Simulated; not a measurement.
# GeH2 (model cell, started as CdI2 type): phonon inputs changed, part 2 of 2

Aim: a phonon run on GeH2 (model cell, started as CdI2 type) at the usual settings, then tests of other inputs against it.

DFT PBEsol, scalar-relativistic, plane waves, PAW.

So far, highest frequency on the path or at a solved wavevector (cm⁻¹): step 3 (response at finite wavevector) 937; step 4 (q mesh 2×2×2, other threshold) 931.

The structure was built from a prototype and need not be the compound's stable phase.

## Step 5: Test: SCF threshold 1e-07 eV

The change under test: SCF threshold 1e-07 eV. Left out, the threshold of a response run is 1e-10 eV or tighter, since second derivatives need a tighter ground state than energies do; the typed value is looser. Against the base run the input also has a 2×2×2 q mesh.

Input file input.yaml:

```yaml
crystal:
  lattice:
    - [3.2636993612, 0.0, 0.0]
    - [-1.6318496806, 2.8264465571, 0.0]
    - [0.0, 0.0, 2.887496109]
  atoms:
    - { symbol: Ge, position: [0.0, 0.0, 0.0] }
    - { symbol: H, position: [0.3333333333, 0.6666666667, 0.2221277422] }
    - { symbol: H, position: [0.6666666667, 0.3333333333, 0.7778722578] }
kpoints:
  mp_grid: { grid: [12, 12, 16] }
hamiltonian:
  xc: pbesol
scf:
  occupations: { method: methfessel_paxton, width: 0.15 }
  convergence: { dr2_threshold: 1.0e-07 }
output:
  eigenvalues: true
phonons:
  method: dfpt
  qmesh: [2, 2, 2]
  temperatures: { t_max: 1000, t_step: 50 }
  qpath:
    path:
      - [[0.0, 0.0, 0.0], [0.5, 0.0, 0.0], [0.33333333, 0.33333333, 0.0], [0.0, 0.0, 0.0], [0.0, 0.0, 0.5], [0.5, 0.0, 0.5], [0.33333333, 0.33333333, 0.5], [0.0, 0.0, 0.5]]
      - [[0.5, 0.0, 0.5], [0.5, 0.0, 0.0]]
      - [[0.33333333, 0.33333333, 0.5], [0.33333333, 0.33333333, 0.0]]
    npoints: 10
```

The run is started by

```console
dft run input.yaml --threads 4 --pin off --max-ram 7168MiB --backend cpu --events-out ev --progress --plain --runs-dir out
```

Numbers of over 12 decimals in the logs are rounded to 6 here.

What it wrote:

```text
[...]
Crystal: 3 atoms, lattice volume = 26.636 Å³
Basis set: ecut = 420 eV, 525 PW (Γ), exchange–correlation on 48×48×40 points (8 copies of the dense FFT grid, shifted against one another)
Bands: 12, of which v1, the nominal top of the filled ones, is band 8 counted from 1 (7 counted from 0)
Symmetry: 12 space group operations
k-points: 255 of 2304
[...]
SCF iter   1: F=—  HF=-4283.290627 eV  |F-HF|=—  |Δ(HF+E_count)|=         —  Δρ=3.81e-3  dr2=1.68e-3  ethr=1.77e-3  ⟨swp⟩=4.8  Hψ=15362  notcnv=0
[...]
SCF iter   5: F=-4283.289936 eV  HF=-4283.289936 eV  |F-HF|=5.12e-8  |Δ(HF+E_count)|=   1.06e-7  S|Δr|=    0.00e0  Δρ=1.28e-5  dr2=1.57e-8  ethr=6.25e-10  ⟨swp⟩=8.2  Hψ=19936  notcnv=0
SCF 1 converged in 5 iterations: F = -4283.289936 eV  dr2 = 1.57e-8
[...]
SCF iter   2: F=-4283.289936 eV  HF=-4283.289936 eV  |F-HF|=1.59e-8  |Δ(HF+E_count)|=   3.99e-8  S|Δr|=    0.00e0  Δρ=7.33e-6  dr2=4.75e-9  ethr=9.77e-11  ⟨swp⟩=3.1  Hψ=9676  notcnv=0
SCF 2 converged in 2 iterations: F = -4283.289936 eV  dr2 = 4.75e-9
[...]
SCF converged after 5 iterations
[...]
Free energy (F): -4283.289936 eV
[...]
Internal energy: -4283.290214 eV  (E = F + TS)
E sigma→0 (E₀):  -4283.290005 eV
Entropy (-TS):   0.000279 eV (0.093 meV/atom)
Fermi energy:    7.957001 eV
[...]
--- Band table (eV; the first three rows and the last of 255) ---
  k-point 0: bands = [... 4 lower, -16.6353, -5.3447, 8.0037, 12.1043, 12.1043, 12.1877, 15.1905, 16.3476]
  k-point 1: bands = [... 4 lower, -16.6368, -5.2817, 7.7576, 12.1627, 12.1627, 12.2219, 14.3098, 17.2980]
  k-point 2: bands = [... 4 lower, -16.6410, -5.0936, 7.0437, 12.3125, 12.3350, 12.3350, 13.5287, 17.4823]
  k-point 254: bands = [... 4 lower, -16.5961, 2.9055, 3.4293, 3.4293, 6.1384, 9.8960, 9.8960, 21.1262]
[...]
ASR residual: 5.926e-3 → 0.000e0 eV/Å²; symmetrization residual: 1.056e-7 eV/Å²
  ASR residual per site (eV/Å²): 3.21e-3 5.93e-3 5.93e-3
  Γ frequencies (cm⁻¹): -523.43 -523.43 0.00 0.00 0.00 531.76 929.72 929.72 931.17
--- Phonons (arbitrary-q DFPT): 4 irreducible q on the 2×2×2 mesh ---
[...]
interpolated dispersion: 93 rows × 9 modes
[...]
```

Elapsed: 65 s, on 4 threads of Arm Neoverse V2, shared host; peak memory 0.81 GiB.

This step gave:

```yaml
sum_rule_residual_before_enforcement: 0.005926 eV/Å²
highest_frequency_on_the_path_or_at_a_solved_wavevector: 931.2 cm⁻¹
highest_optical_mode_at_the_zone_centre_no_lo_to_term: 931.2 cm⁻¹
```

Frequencies (cm⁻¹) solved at each irreducible wavevector; negative means imaginary. Frequencies by wavevector, by row:

| q in reciprocal lattice units | star | mode 1 | mode 2 | mode 3 | mode 4 | mode 5 | mode 6 | mode 7 | mode 8 | mode 9 |
| --- | --- | --- | --- | --- | --- | --- | --- | --- | --- | --- |
| 0 0 0 | 1 | -523.4 | -523.4 | 0 | 0 | 0 | 531.8 | 929.7 | 929.7 | 931.2 |
| 0 0 -0.5 | 1 | -256.2 | -256.2 | 135.3 | 163.1 | 163.1 | 752.4 | 802.2 | 802.2 | 843.6 |
| 0 -0.5 0 | 3 | -598.1 | -60.1 | 51 | 258 | 571.1 | 628.1 | 706.1 | 807.9 | 850 |
| 0 -0.5 -0.5 | 3 | -522.5 | -86.3 | 133.2 | 226.2 | 341.9 | 623.8 | 713.2 | 832.8 | 875.6 |

Patterns of degenerate modes are one choice out of their space. The modes at Γ (shares of kinetic energy by element, %) (negative means imaginary):

| mode | frequency (cm⁻¹) | symmetry | Ge % | H % |
| --- | --- | --- | --- | --- |
| 1 | -523.4 | Eu | 3 | 97 |
| 2 | -523.4 | Eu | 3 | 97 |
| 3 | 0.0 | acoustic | 97 | 3 |
| 4 | 0.0 | acoustic | 97 | 3 |
| 5 | 0.0 | acoustic | 97 | 3 |
| 6 | 531.8 | A2u | 3 | 97 |
| 7 | 929.7 | Eg | 0 | 100 |
| 8 | 929.7 | Eg | 0 | 100 |
| 9 | 931.2 | A1g | 0 | 100 |

With SCF threshold 1e-07 eV the modes at Γ move by less than 0.1 cm⁻¹.

## Step 6: Test: Gaussian smearing 0.01 eV

The change under test: Gaussian smearing 0.01 eV. Smearing changes how the states near the Fermi level or the gap screen a displacement. Against the base run the input also has a 2×2×2 q mesh.

input.yaml, as its differences from that of step 5:

```diff
@@ -14,4 +14,3 @@
 scf:
-  occupations: { method: methfessel_paxton, width: 0.15 }
-  convergence: { dr2_threshold: 1.0e-07 }
+  occupations: { method: gaussian, width: 0.01 }
 output:
```

What it wrote:

```text
[...]
Crystal: 3 atoms, lattice volume = 26.636 Å³
Basis set: ecut = 420 eV, 525 PW (Γ), exchange–correlation on 48×48×40 points (8 copies of the dense FFT grid, shifted against one another)
Bands: 12, of which v1, the nominal top of the filled ones, is band 8 counted from 1 (7 counted from 0)
Symmetry: 12 space group operations
k-points: 255 of 2304
[...]
SCF iter   1: F=—  HF=-4283.290890 eV  |F-HF|=—  |Δ(HF+E_count)|=         —  Δρ=3.92e-3  dr2=1.81e-3  ethr=1.77e-3  ⟨swp⟩=5.8  Hψ=16160  notcnv=0
[...]
SCF iter   7: F=-4283.290151 eV  HF=-4283.290151 eV  |F-HF|=0.00e0  |Δ(HF+E_count)|=  6.28e-11  Δρ=1.38e-7  dr2=2.34e-12  ethr=1.00e-12  ⟨swp⟩=5.4  Hψ=11552  notcnv=0
SCF 1 converged in 7 iterations: F = -4283.290151 eV  dr2 = 2.34e-12
[...]
SCF iter   3: F=-4283.290151 eV  HF=-4283.290151 eV  |F-HF|=9.09e-13  |Δ(HF+E_count)|=  9.09e-13  Δρ=5.08e-8  dr2=3.30e-13  ethr=1.00e-12  ⟨swp⟩=1.0  Hψ=7140  notcnv=0
SCF 2 converged in 3 iterations: F = -4283.290151 eV  dr2 = 3.30e-13
[...]
SCF converged after 7 iterations
Free energy (F): -4283.290151 eV
[...]
Internal energy: -4283.290131 eV  (E = F + TS)
E sigma→0 (E₀):  -4283.290141 eV
Entropy (-TS):   -0.000020 eV (-0.007 meV/atom)
Fermi energy:    7.937868 eV
[...]
--- Band table (eV; the first three rows and the last of 255) ---
  k-point 0: bands = [... 4 lower, -16.6326, -5.3448, 8.0012, 12.1052, 12.1052, 12.1873, 15.1908, 16.3475]
  k-point 1: bands = [... 4 lower, -16.6341, -5.2818, 7.7553, 12.1636, 12.1636, 12.2215, 14.3096, 17.2973]
  k-point 2: bands = [... 4 lower, -16.6383, -5.0937, 7.0418, 12.3121, 12.3359, 12.3359, 13.5279, 17.4817]
  k-point 254: bands = [... 4 lower, -16.5934, 2.9070, 3.4277, 3.4277, 6.1397, 9.8952, 9.8952, 21.1260]
[...]
ASR residual: 4.256e-5 → 0.000e0 eV/Å²; symmetrization residual: 4.966e-7 eV/Å²
  ASR residual per site (eV/Å²): 3.76e-5 4.26e-5 4.26e-5
  Γ frequencies (cm⁻¹): -518.11 -518.11 0.00 0.00 0.00 530.42 925.25 925.25 948.85
--- Phonons (arbitrary-q DFPT): 4 irreducible q on the 2×2×2 mesh ---
[...]
interpolated dispersion: 93 rows × 9 modes
[...]
```

Run time: 58 s. Hardware: 4 threads; peak memory 0.81 GiB; 3.7 min of CPU time.

This step gave:

```
sum-rule residual before enforcement                    : 4.26e-5 eV/Å²
lowest frequency on the path                            : -562.0 cm⁻¹
highest frequency on the path or at a solved wavevector : 948.9 cm⁻¹
highest optical mode at the zone centre (no LO-TO term) : 948.9 cm⁻¹
lowest optical zone-centre mode                         : -518.1 cm⁻¹
lowest mode on the q mesh (acoustic modes at Γ apart)   : -562 cm⁻¹
```

Frequencies (cm⁻¹) solved at each irreducible wavevector; negative means imaginary. Frequencies by wavevector, by row:

| q in reciprocal lattice units | star | mode 1 | mode 2 | mode 3 | mode 4 | mode 5 | mode 6 | mode 7 | mode 8 | mode 9 |
| --- | --- | --- | --- | --- | --- | --- | --- | --- | --- | --- |
| 0 0 0 | 1 | -518.1 | -518.1 | 0 | 0 | 0 | 530.4 | 925.2 | 925.2 | 948.9 |
| 0 0 -0.5 | 1 | -282.2 | -282.2 | 136.7 | 146.7 | 146.7 | 741.6 | 765.3 | 765.3 | 836.3 |
| 0 -0.5 0 | 3 | -562 | -55.8 | 53.4 | 257.1 | 572.5 | 628.9 | 707.7 | 821.7 | 848.9 |
| 0 -0.5 -0.5 | 3 | -542.6 | -84.7 | 132.1 | 223.2 | 307.6 | 622.6 | 712 | 830.4 | 872.7 |

Patterns of degenerate modes are one choice out of their space. The modes at Γ (shares of kinetic energy by element, %) (negative means imaginary):

| mode | frequency (cm⁻¹) | symmetry | Ge % | H % |
| --- | --- | --- | --- | --- |
| 1 | -518.1 | Eu | 3 | 97 |
| 2 | -518.1 | Eu | 3 | 97 |
| 3 | 0.0 | acoustic | 97 | 3 |
| 4 | 0.0 | acoustic | 97 | 3 |
| 5 | 0.0 | acoustic | 97 | 3 |
| 6 | 530.4 | A2u | 3 | 97 |
| 7 | 925.2 | Eg | 0 | 100 |
| 8 | 925.2 | Eg | 0 | 100 |
| 9 | 948.9 | A1g | 0 | 100 |

Displacements in mode 1 (-518.1 cm⁻¹), the largest set to 1:
```
Ge1 -0.03  0.00  0.00
H2   1.00  0.13  0.00
H3   1.00  0.13  0.00
```

Displacements in mode 9 (948.9 cm⁻¹), the largest set to 1:
```
Ge1  0.00  0.00  0.00
H2   0.00  0.00 -1.00
H3   0.00  0.00  1.00
```

With Gaussian smearing 0.01 eV the modes at Γ move by up to 17.7 cm⁻¹.

## Step 7: Summary of results

- highest optical mode at the zone centre (no LO-TO term), base: 931 cm⁻¹
- lowest optical zone-centre mode, base: -523 cm⁻¹
- highest optical mode at the zone centre (no LO-TO term), SCF threshold 1e-05 eV: 931 cm⁻¹
- lowest optical zone-centre mode, SCF threshold 1e-05 eV: -523 cm⁻¹
- highest optical mode at the zone centre (no LO-TO term), SCF threshold 1e-07 eV: 931 cm⁻¹
- lowest optical zone-centre mode, SCF threshold 1e-07 eV: -523 cm⁻¹
- highest optical mode at the zone centre (no LO-TO term), Gaussian smearing 0.01 eV: 949 cm⁻¹
- lowest optical zone-centre mode, Gaussian smearing 0.01 eV: -518 cm⁻¹

In words: Of the tests that ran, the largest move (17.7 cm⁻¹) comes with Gaussian smearing 0.01 eV. With SCF threshold 1e-05 eV the modes at Γ move by up to 0.1 cm⁻¹. With SCF threshold 1e-07 eV the modes at Γ move by less than 0.1 cm⁻¹. With Gaussian smearing 0.01 eV the modes at Γ move by up to 17.7 cm⁻¹. The base run itself has imaginary modes: it ran to its end, but the structure is not a minimum. With no gap, or one that is small against the smearing, the frequencies hang on the k mesh and the smearing, most of all near Kohn anomalies. The starting cell was built on a prototype and not taken from a measurement, so the phase need not exist. These are harmonic frequencies at zero temperature: anharmonic shifts, linewidths and thermal expansion are left out.

[Logs are printed without paths, hosts, clocks, repeated set-up lines and the standing remarks that a program may print on its own settings, such as how far it seeks lower states.]

[Hosts, paths, dates, database ids (printed as entryN), source tags and the programs' standing remarks are cut or masked in the printed files.]
